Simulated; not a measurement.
# Surface bands of Os(0001), 13 layers

Wanted: the surface levels of Os(0001), 13 layers, and its levels against the vacuum.

Program: an electronic-structure code. Level of theory: plane-wave DFT, PBE, built-in PAW, in the first sound run; inputs show where later runs differ. Results are calculated unless marked as measured.

### 1. Starting point

The cell holds 13 atoms: 13 Os. Its edges and angles: a = 2.740 Å, b = 2.740 Å, c = 43.959 Å, α = 90.0°, β = 90.0°, γ = 60.0°. Vacuum lies along c.

Coordinates:

```cif
data_structure
_symmetry_space_group_name_H-M 'P 1'
_symmetry_Int_Tables_number 1
_cell_length_a 2.7400
_cell_length_b 2.7400
_cell_length_c 43.9588
_cell_angle_alpha 90.000
_cell_angle_beta 90.000
_cell_angle_gamma 60.000
_cell_volume 285.81
loop_
_atom_site_label
_atom_site_type_symbol
_atom_site_fract_x
_atom_site_fract_y
_atom_site_fract_z
_atom_site_occupancy
Os1 Os 0.00000 0.00000 0.20474 1
Os2 Os 0.66667 0.66667 0.25395 1
Os3 Os 0.00000 0.00000 0.30316 1
Os4 Os 0.66667 0.66667 0.35237 1
Os5 Os 0.00000 0.00000 0.40158 1
Os6 Os 0.66667 0.66667 0.45079 1
Os7 Os 0.00000 0.00000 0.50000 1
Os8 Os 0.66667 0.66667 0.54921 1
Os9 Os 0.00000 0.00000 0.59842 1
Os10 Os 0.66667 0.66667 0.64763 1
Os11 Os 0.00000 0.00000 0.69684 1
Os12 Os 0.66667 0.66667 0.74605 1
Os13 Os 0.00000 0.00000 0.79526 1
```

### 2. Relaxation

The structure is relaxed first, because levels and dipoles at a surface follow the positions of the outer atoms.

Input file input.yaml:

```yaml
crystal:
  lattice:
    - [2.74, 0.0, 0.0]
    - [1.37, 2.3729096064, 0.0]
    - [0.0, 0.0, 43.95876]
  atoms:
    - { symbol: Os, position: [0.0, 0.0, 0.2047373493] }
    - { symbol: Os, position: [0.6666666667, 0.6666666667, 0.2539477911] }
    - { symbol: Os, position: [0.0, 0.0, 0.3031582329] }
    - { symbol: Os, position: [0.6666666667, 0.6666666667, 0.3523686746] }
    - { symbol: Os, position: [0.0, 0.0, 0.4015791164] }
    - { symbol: Os, position: [0.6666666667, 0.6666666667, 0.4507895582] }
    - { symbol: Os, position: [0.0, 0.0, 0.5] }
    - { symbol: Os, position: [0.6666666667, 0.6666666667, 0.5492104418] }
    - { symbol: Os, position: [0.0, 0.0, 0.5984208836] }
    - { symbol: Os, position: [0.6666666667, 0.6666666667, 0.6476313254] }
    - { symbol: Os, position: [0.0, 0.0, 0.6968417671] }
    - { symbol: Os, position: [0.6666666667, 0.6666666667, 0.7460522089] }
    - { symbol: Os, position: [0.0, 0.0, 0.7952626507] }
kpoints:
  mp_grid: { grid: [18, 18, 1] }
hamiltonian:
  xc: pbe
scf:
  occupations: { method: fermi_dirac, width: 0.1 }
  convergence: { dr2_threshold: 1.0e-08 }
efield:
  axis: 3
  dipole_correction: true
  ramp_position: 0.97
  ramp_width: 0.06
relax:
  f_tol: 0.01
  max_steps: 60
  constraints: [{ sites: [3, 4, 5, 6, 7, 8, 9] }]
output:
  write_potential: true
  write_density: true
  volumetric_format: npy
```

On the command line:

```
$ dft run input.yaml --threads 8 --pin off --max-ram 12288MiB --backend cpu --events-out ev --progress --plain --runs-dir out
```

Numbers of over 12 decimals in the logs are rounded to 6 here.

Output:

```text
Engine: dft, aarch64-unknown-linux-gnu
Pseudopotentials: kind: paw
Pseudopotential: Os, paw, valence charge 16, recommended cutoff 420 eV (normal), Os.paw
Functional definition: PBE
  parameter kappa = 0.804
  parameter beta = 0.066725
  exchange = pbe_x(kappa = kappa, mu = beta*pi^2/3)
  correlation = pbe_c(beta = beta)
Crystal: 13 atoms, lattice volume = 285.810 Å³
Basis set: ecut = 420 eV, 5613 PW (Γ), exchange–correlation on 40×40×600 points (8 copies of the dense FFT grid, shifted against one another)
Bands: 125, of which v1, the nominal top of the filled ones, is band 104 counted from 1 (103 counted from 0)
Symmetry: 6 space group operations
k-points: 37 of 324 (time reversal used)
Non-local potential: Os, projectors of the file, l = 0: 3, l = 1: 2, l = 2: 2, l = 3: 1
PAW form: soft (Blöchl's): semilocal exchange-correlation on the pseudo side does not see the compensation charge
PAW one-centre angular grid: Os, 590 points (default); XC on 64 Gauss nodes
Initial density: superposition of atomic densities (neutral atoms: chi_scale 0, normalization atom), corrected by the library's trained network
Initial wavefunctions: pseudopotential atomic-orbital guess
Functional: x = pbe(κ = 0.804, μ = 0.219515), c = pbe(β = 0.066725)
SCF iter   1: F=—  HF=-147996.757974 eV  |F-HF|=—  |Δ(HF+E_count)|=         —  Δρ=8.71e-3  dr2=4.10e0  ethr=1.77e-3  p=0.000 e·Å  D=9.55e-14 V/Å  ΔV_dip=-0.00 eV  dr2_dipole=7.86e-7  V_vac-E_F(+/−)=5.42/5.42 eV  ⟨swp⟩=7.9  Hψ=20966  notcnv=0  defer=14
efield: sawtooth ramp at fractional position 0.9700 (set: `efield.ramp_position`, or a place that a band, a saddle search or an elastic batch's reference lends), width 0.0600; the density the first Hamiltonian is built on has a dipole p = 0.000 e·Å; the dipole correction subtracts the counter field D = 9.55e-14 V/Å, which shifts the + side's vacuum level by -0.00 eV against the − side's; the planar-averaged density in the ramp window peaks in size at 8.1e-5 e/Å³
preconditioner: auto → LDOS  [metal: Δε(μ)=0.004 eV  Ē_g=5.916 eV  σ=0.100 eV  W_gap=0.01  n_scr=36 (ndim 8)  ℏωp=22.4 eV  f_vac=0.333  D(μ)=9.36/eV (n_scr^D=34)  β→1.0]
SCF iter   2: F=—  HF=-147996.766934 eV  |F-HF|=—  |Δ(HF+E_count)|=   8.96e-3  Δρ=2.46e-3  dr2=3.58e-2  ethr=1.77e-3  p=-0.000 e·Å  D=-8.08e-7 V/Å  ΔV_dip=0.00 eV  dr2_dipole=1.20e-6  V_vac-E_F(+/−)=5.36/5.36 eV  ⟨swp⟩=1.2  Hψ=5358  notcnv=0  defer=12
SCF iter   3: F=—  HF=-147996.764487 eV  |F-HF|=—  |Δ(HF+E_count)|=   2.45e-3  Δρ=1.64e-3  dr2=2.56e-2  ethr=1.72e-5  p=-0.000 e·Å  D=-2.86e-7 V/Å  ΔV_dip=0.00 eV  dr2_dipole=2.00e-8  V_vac-E_F(+/−)=5.41/5.41 eV  ⟨swp⟩=3.1  Hψ=10074  notcnv=0  defer=19
SCF iter   4: F=—  HF=-147996.759020 eV  |F-HF|=—  |Δ(HF+E_count)|=   5.47e-3  Δρ=2.65e-4  dr2=4.63e-4  ethr=1.23e-5  p=-0.000 e·Å  D=-3.25e-7 V/Å  ΔV_dip=0.00 eV  dr2_dipole=1.40e-8  V_vac-E_F(+/−)=5.38/5.38 eV  ⟨swp⟩=2.2  Hψ=7033  notcnv=0  defer=19
SCF iter   5: F=—  HF=-147996.758898 eV  |F-HF|=—  |Δ(HF+E_count)|=   1.23e-4  Δρ=7.74e-5  dr2=2.34e-5  ethr=2.22e-7  p=-0.000 e·Å  D=-1.67e-7 V/Å  ΔV_dip=0.00 eV  dr2_dipole=2.26e-9  V_vac-E_F(+/−)=5.37/5.37 eV  ⟨swp⟩=3.0  Hψ=9033  notcnv=0  defer=19
SCF iter   6: F=—  HF=-147996.758896 eV  |F-HF|=—  |Δ(HF+E_count)|=   2.22e-6  Δρ=2.78e-5  dr2=7.22e-6  ethr=1.13e-8  p=-0.000 e·Å  D=-7.58e-8 V/Å  ΔV_dip=0.00 eV  dr2_dipole=2.06e-10  V_vac-E_F(+/−)=5.37/5.37 eV  ⟨swp⟩=3.0  Hψ=8954  notcnv=0  defer=19
SCF iter   7: F=—  HF=-147996.758860 eV  |F-HF|=—  |Δ(HF+E_count)|=   3.57e-5  Δρ=1.05e-5  dr2=1.35e-6  ethr=3.47e-9  p=-0.000 e·Å  D=-2.91e-8 V/Å  ΔV_dip=0.00 eV  dr2_dipole=7.45e-12  V_vac-E_F(+/−)=5.37/5.37 eV  ⟨swp⟩=2.4  Hψ=7016  notcnv=0  defer=17
SCF iter   8: F=—  HF=-147996.758860 eV  |F-HF|=—  |Δ(HF+E_count)|=   4.66e-9  Δρ=4.42e-6  dr2=1.06e-7  ethr=6.48e-10  p=-0.000 e·Å  D=-9.69e-9 V/Å  ΔV_dip=0.00 eV  dr2_dipole=1.13e-11  V_vac-E_F(+/−)=5.36/5.36 eV  ⟨swp⟩=2.8  Hψ=7087  notcnv=0  defer=15
SCF iter   9: F=—  HF=-147996.758860 eV  |F-HF|=—  |Δ(HF+E_count)|=   3.02e-8  Δρ=2.05e-6  dr2=1.41e-8  ethr=4.81e-12  p=-0.000 e·Å  D=-3.73e-9 V/Å  ΔV_dip=0.00 eV  dr2_dipole=1.31e-11  V_vac-E_F(+/−)=5.36/5.36 eV  ⟨swp⟩=11.1  Hψ=35177  notcnv=0
SCF iter  10: F=-147996.758860 eV  HF=-147996.758860 eV  |F-HF|=7.54e-9  |Δ(HF+E_count)|=   1.52e-8  Δρ=6.60e-7  dr2=1.38e-9  ethr=4.81e-12  p=-0.000 e·Å  D=-5.80e-10 V/Å  ΔV_dip=0.00 eV  dr2_dipole=8.92e-13  V_vac-E_F(+/−)=5.36/5.36 eV  ⟨swp⟩=10.0  Hψ=30149  notcnv=0
SCF 1 converged in 10 iterations: F = -147996.758860 eV  dr2 = 1.38e-9
  greatest PAW one-centre occupation: 1.000 electrons in one spin orbital (limit 2), on the Os atom at site 4 (counted from 0), in its partial waves of l = 0
relax step   1: F+E_penalty+E_count = -147996.75885996 eV  Δ(F+E_penalty+E_count) = +0.000e0 eV  max|allowed force component| = 9.047e-1 eV/Å  Δτ_max = 0.0000 Å  (10 SCF iters, accepted)
Initial density: handed on by an earlier stage of this run
Initial wavefunctions: those handed on with the density
iter 1 solved again at ethr=1.42e-4 eV; its pass at ethr=3.10e-3 eV (dr2=2.96e-1 eV) is discarded
SCF iter   1: F=—  HF=-147996.724433 eV  |F-HF|=—  |Δ(HF+E_count)|=         —  Δρ=5.69e-3  dr2=2.62e-1  ethr=1.42e-4  p=-0.000 e·Å  D=-5.79e-10 V/Å  ΔV_dip=0.00 eV  dr2_dipole=1.55e-10  V_vac-E_F(+/−)=5.34/5.34 eV  ⟨swp⟩=2.0  Hψ=16594  notcnv=0  defer=24
efield: sawtooth ramp at fractional position 0.9700 (set: `efield.ramp_position`, or a place that a band, a saddle search or an elastic batch's reference lends), width 0.0600; the density the first Hamiltonian is built on has a dipole p = -0.000 e·Å; the dipole correction subtracts the counter field D = -5.79e-10 V/Å, which shifts the + side's vacuum level by +0.00 eV against the − side's; the planar-averaged density in the ramp window peaks in size at 2.0e-6 e/Å³
preconditioner: auto → LDOS  [metal: Δε(μ)=0.004 eV  Ē_g=5.938 eV  σ=0.100 eV  W_gap=0.01  n_scr=36 (ndim 8)  ℏωp=22.4 eV  f_vac=0.335  D(μ)=8.95/eV (n_scr^D=32)  β→1.0]
SCF iter   2: F=—  HF=-147996.729574 eV  |F-HF|=—  |Δ(HF+E_count)|=   5.14e-3  Δρ=3.89e-3  dr2=1.47e-1  ethr=1.26e-4  p=0.000 e·Å  D=1.31e-7 V/Å  ΔV_dip=-0.00 eV  dr2_dipole=2.96e-10  V_vac-E_F(+/−)=5.20/5.20 eV  ⟨swp⟩=3.0  Hψ=8541  notcnv=0  defer=24
SCF iter   3: F=—  HF=-147996.701883 eV  |F-HF|=—  |Δ(HF+E_count)|=   2.77e-2  Δρ=1.02e-3  dr2=9.50e-3  ethr=7.09e-5  p=0.000 e·Å  D=1.48e-7 V/Å  ΔV_dip=-0.00 eV  dr2_dipole=8.79e-11  V_vac-E_F(+/−)=5.26/5.26 eV  ⟨swp⟩=2.5  Hψ=8118  notcnv=0  defer=24
[...]
SCF 3 converged in 9 iterations: F = -147996.827437 eV  dr2 = 4.37e-9
relax step   3: F+E_penalty+E_count = -147996.82743710 eV  Δ(F+E_penalty+E_count) = -6.858e-2 eV  max|allowed force component| = 9.309e-2 eV/Å  Δτ_max = 0.0558 Å  (9 SCF iters, accepted)
[...]
relax step   4: F+E_penalty+E_count = -147996.82787252 eV  Δ(F+E_penalty+E_count) = -4.354e-4 eV  max|allowed force component| = 2.463e-2 eV/Å  Δτ_max = 0.0128 Å  (8 SCF iters, accepted)
SCF iter   1: F=—  HF=-147996.828168 eV  |F-HF|=—  |Δ(HF+E_count)|=         —  Δρ=4.00e-4  dr2=3.73e-3  ethr=2.86e-5  p=-0.000 e·Å  D=-6.71e-10 V/Å  ΔV_dip=0.00 eV  dr2_dipole=1.83e-12  V_vac-E_F(+/−)=5.31/5.31 eV  ⟨swp⟩=2.1  Hψ=6688  notcnv=0  defer=23
efield: sawtooth ramp at fractional position 0.9700 (set: `efield.ramp_position`, or a place that a band, a saddle search or an elastic batch's reference lends), width 0.0600; the density the first Hamiltonian is built on has a dipole p = -0.000 e·Å; the dipole correction subtracts the counter field D = -6.71e-10 V/Å, which shifts the + side's vacuum level by +0.00 eV against the − side's; the planar-averaged density in the ramp window peaks in size at 2.1e-6 e/Å³
preconditioner: auto → LDOS  [metal: Δε(μ)=0.008 eV  Ē_g=5.905 eV  σ=0.100 eV  W_gap=0.02  n_scr=36 (ndim 8)  ℏωp=22.4 eV  f_vac=0.333  D(μ)=9.21/eV (n_scr^D=32)  β→1.0]
SCF iter   2: F=—  HF=-147996.828096 eV  |F-HF|=—  |Δ(HF+E_count)|=   7.23e-5  Δρ=1.32e-4  dr2=1.06e-4  ethr=1.79e-6  p=0.000 e·Å  D=8.12e-9 V/Å  ΔV_dip=-0.00 eV  dr2_dipole=1.17e-12  V_vac-E_F(+/−)=5.31/5.31 eV  ⟨swp⟩=2.0  Hψ=6703  notcnv=0  defer=23
SCF iter   3: F=—  HF=-147996.828083 eV  |F-HF|=—  |Δ(HF+E_count)|=   1.25e-5  Δρ=8.31e-5  dr2=6.05e-5  ethr=5.09e-8  p=0.000 e·Å  D=2.82e-8 V/Å  ΔV_dip=-0.00 eV  dr2_dipole=2.32e-12  V_vac-E_F(+/−)=5.31/5.31 eV  ⟨swp⟩=3.0  Hψ=10084  notcnv=0  defer=23
SCF iter   4: F=—  HF=-147996.828104 eV  |F-HF|=—  |Δ(HF+E_count)|=   2.11e-5  Δρ=1.19e-5  dr2=7.05e-7  ethr=2.91e-8  p=0.000 e·Å  D=1.19e-8 V/Å  ΔV_dip=-0.00 eV  dr2_dipole=5.30e-13  V_vac-E_F(+/−)=5.31/5.31 eV  ⟨swp⟩=2.0  Hψ=7077  notcnv=0  defer=23
SCF iter   5: F=—  HF=-147996.828062 eV  |F-HF|=—  |Δ(HF+E_count)|=   4.25e-5  Δρ=4.92e-6  dr2=8.39e-8  ethr=3.39e-10  p=0.000 e·Å  D=7.55e-9 V/Å  ΔV_dip=-0.00 eV  dr2_dipole=1.21e-11  V_vac-E_F(+/−)=5.31/5.31 eV  ⟨swp⟩=3.0  Hψ=9464  notcnv=0  defer=23
SCF iter   6: F=—  HF=-147996.828062 eV  |F-HF|=—  |Δ(HF+E_count)|=   1.00e-7  Δρ=2.26e-6  dr2=2.67e-8  ethr=4.81e-12  p=0.000 e·Å  D=4.84e-9 V/Å  ΔV_dip=-0.00 eV  dr2_dipole=3.00e-12  V_vac-E_F(+/−)=5.31/5.31 eV  ⟨swp⟩=11.1  Hψ=35113  notcnv=0
SCF iter   7: F=-147996.828062 eV  HF=-147996.828062 eV  |F-HF|=1.60e-9  |Δ(HF+E_count)|=   2.68e-8  Δρ=7.16e-7  dr2=4.14e-9  ethr=4.81e-12  p=-0.000 e·Å  D=-1.19e-9 V/Å  ΔV_dip=0.00 eV  dr2_dipole=2.98e-15  V_vac-E_F(+/−)=5.31/5.31 eV  ⟨swp⟩=10.3  Hψ=31339  notcnv=0
SCF 5 converged in 7 iterations: F = -147996.828062 eV  dr2 = 4.14e-9
  greatest PAW one-centre occupation: 1.000 electrons in one spin orbital (limit 2), on the Os atom at site 11 (counted from 0), in its partial waves of l = 0
relax step   5: F+E_penalty+E_count = -147996.82806199 eV  Δ(F+E_penalty+E_count) = -1.895e-4 eV  max|allowed force component| = 1.466e-3 eV/Å  Δτ_max = 0.0058 Å  (7 SCF iters, accepted)
NSCF: frozen V_eff on 37 k-points
the band table was solved once a step of the walk had ended and its energy, with any forces and stress, was formed, with the checks that follow a solve (19707 applications of the Hamiltonian). They found nothing against the state; the energy, forces and stress were not computed again (output.eigenvalues in the input reference)
WARN: The output density's exchange-correlation potential varies sharply where the density is thin. Do not read a vacuum level from v_tot or v_xc, or from such a field of the output density. On a cell that repeats whose density bears no net charge and no dipole along the vacuum's axis use v_es (v_loc + v_h of the components); under efield.dipole_correction with no amplitude use v_es + v_field, which holds any externa [...]
SCF converged after 7 iterations
Free energy (F): -147996.828062 eV
Harris-Foulkes:  -147996.828062 eV  (|F-HF|=1.60e-9)
Internal energy: -147996.526138 eV  (E = F + TS)
E sigma→0 (E₀):  -147996.677100 eV
Entropy (-TS):   -0.301924 eV (-23.225 meV/atom)
Fermi energy:    14.662863 eV
Dipole field:    D = -0.000000 V/Å  (p = -0.000000 e·Å, saw-weighted, corrected)
Work function:   Φ+ = 5.3099 eV   Φ− = 5.3099 eV
Levels:          The Fermi level and band energies are counted from a zero that moves with the ramp; work functions are not
--- Per-component energies (eV) ---
  E_band       = -3190.778696
  E_kinetic    = 7301.263771
  E_local      = -582498.018421  (includes V_loc(G=0)·N_el)
  E_nonlocal   = -25.199744
  E_hartree    = 289221.985617
  E_xc         = -3465.508782
  E_vxc        = -3690.450665  (∫ρ·V_xc dr)
  E_paw        = -117152.714048  (= ΣΔE_a)
  E_vpaw       = -2722.387502  (= ΣTr[D̂ρ^β])
  E_aug_tail   = -0.001125  (compensation charges beyond the density's cutoff)
  E_efield     = 0.000000  (sawtooth field / dipole correction)
  E_vefield    = 0.000000  (∫n·V_field dr)
  E_ewald      = 258621.666593
  E_smearing   = -0.301924  (= −TS)
  E_closure    = -0.000000  (closes the sum)
  Σ components = -147996.828062   (vs F -147996.828062, Δ=0.00e0)
--- Forces (eV/Å), atoms counted from 1 ---
  atom   1  Os    -0.00000000     0.00000000     0.00029227
  atom   2  Os    -0.00000000    -0.00000000     0.00146589
  atom   3  Os     0.00000000     0.00000000    -0.00097141
  atom   4  Os    -0.00000000    -0.00000000    -0.14366851
  atom   5  Os     0.00000000     0.00000000    -0.05630962
  atom   6  Os    -0.00000000    -0.00000000    -0.11133963
  atom   7  Os     0.00000000     0.00000000    -0.00000024
  atom   8  Os    -0.00000000    -0.00000000     0.11134005
  atom   9  Os     0.00000000     0.00000000     0.05630933
  atom  10  Os    -0.00000000    -0.00000000     0.14366912
  atom  11  Os     0.00000000     0.00000000     0.00097054
  atom  12  Os    -0.00000000    -0.00000000    -0.00146533
  atom  13  Os    -0.00000000     0.00000000    -0.00029249
  max |Σ_I F_I| component: 4.35e-8 eV/Å
--- Band table (eV; the first three rows and the last of 37) ---
  k-point 0: bands = [... 100 lower, 12.5596, 13.2291, 13.2291, 13.3333, 13.5283, 13.5283, 13.8658, 13.8658, ... 17 higher]
  k-point 1: bands = [... 100 lower, 12.6561, 13.1051, 13.1542, 13.1875, 13.4710, 13.4743, 13.7423, 13.8193, ... 17 higher]
  k-point 2: bands = [... 100 lower, 12.7044, 12.8328, 12.8395, 13.0190, 13.3135, 13.3248, 13.3701, 13.5803, ... 17 higher]
  k-point 36: bands = [... 100 lower, 14.8518, 15.4719, 15.6303, 15.6304, 16.0263, 16.1166, 16.1360, 16.1426, ... 17 higher]
--- Relaxed structure (5 steps of the walk, 4 accepted, 0 SCFs on fresh bases) ---
  F+E_penalty+E_count = -147996.82806199 eV   max|allowed force component| = 1.466e-3 eV/Å
  atoms:
    - { symbol: Os, position: [3.2805542210881096e-19, 0, 0.204922] }
    - { symbol: Os, position: [0.666667, 0.666667, 0.252669] }
    - { symbol: Os, position: [-1.5623722235675064e-18, 0, 0.302281] }
    - { symbol: Os, position: [0.666667, 0.666667, 0.3523686746] }
    - { symbol: Os, position: [0.0, 0.0, 0.401579] }
    - { symbol: Os, position: [0.666667, 0.666667, 0.4507895582] }
    - { symbol: Os, position: [0.0, 0.0, 0.5] }
    - { symbol: Os, position: [0.666667, 0.666667, 0.5492104418] }
    - { symbol: Os, position: [0.0, 0.0, 0.5984208836] }
    - { symbol: Os, position: [0.666667, 0.666667, 0.6476313254] }
    - { symbol: Os, position: [1.5623735436978052e-18, 0, 0.697719] }
    - { symbol: Os, position: [0.666667, 0.666667, 0.747331] }
    - { symbol: Os, position: [-3.280542857359941e-19, 0, 0.795078] }
```

The job ended after 98 s (8 threads of Arm Neoverse V2, shared host; peak memory 2.1 GiB; 13 min of CPU time).

Relaxation path:

| step | energy less that of the first step (eV) | largest force component (eV/Å) |
| --- | --- | --- |
| 1 | 0.0000 | 0.9047 |
| 2 | 0.0589 | 1.4391 |
| 3 | -0.0686 | 0.0931 |
| 4 | -0.0690 | 0.0246 |
| 5 | -0.0692 | 0.0015 |

Relaxation step 2 was tried and not accepted.

The run keeps the 6 symmetry operations that it works with, so distortions that break them were not tested.

The atoms that moved most (Å):

| atom | dx | dy | dz | length |
| --- | --- | --- | --- | --- |
| Os12 | 0.000 | 0.000 | 0.056 | 0.056 |
| Os2 | 0.000 | 0.000 | -0.056 | 0.056 |
| Os11 | 0.000 | 0.000 | 0.039 | 0.039 |
| Os3 | 0.000 | 0.000 | -0.039 | 0.039 |
| Os1 | 0.000 | 0.000 | 0.008 | 0.008 |
| Os13 | 0.000 | 0.000 | -0.008 | 0.008 |

This step gave:

```
energy at zero smearing   : -147996.6771 eV
work function, upper face : 5.310 eV
```

The relaxation took 5 steps and lowered the energy by 0.069 eV; the largest force on the free atoms ends at 0.0015 eV/Å.

The work function of the upper face is 5.31 eV.

(Part 1 of 3 ends here.)

[Logs are printed without paths, hosts, clocks, repeated set-up lines and the standing remarks that a program may print on its own settings, such as how far it seeks lower states.]

[Hosts, paths, dates, database ids (printed as entryN), source tags and the programs' standing remarks are cut or masked in the printed files.]

[Maps of the electrostatic potential energy from the program leave out the sawtooth potential of an applied field or a dipole correction, so their vacuum need not be flat; planar profiles and work functions include it.]
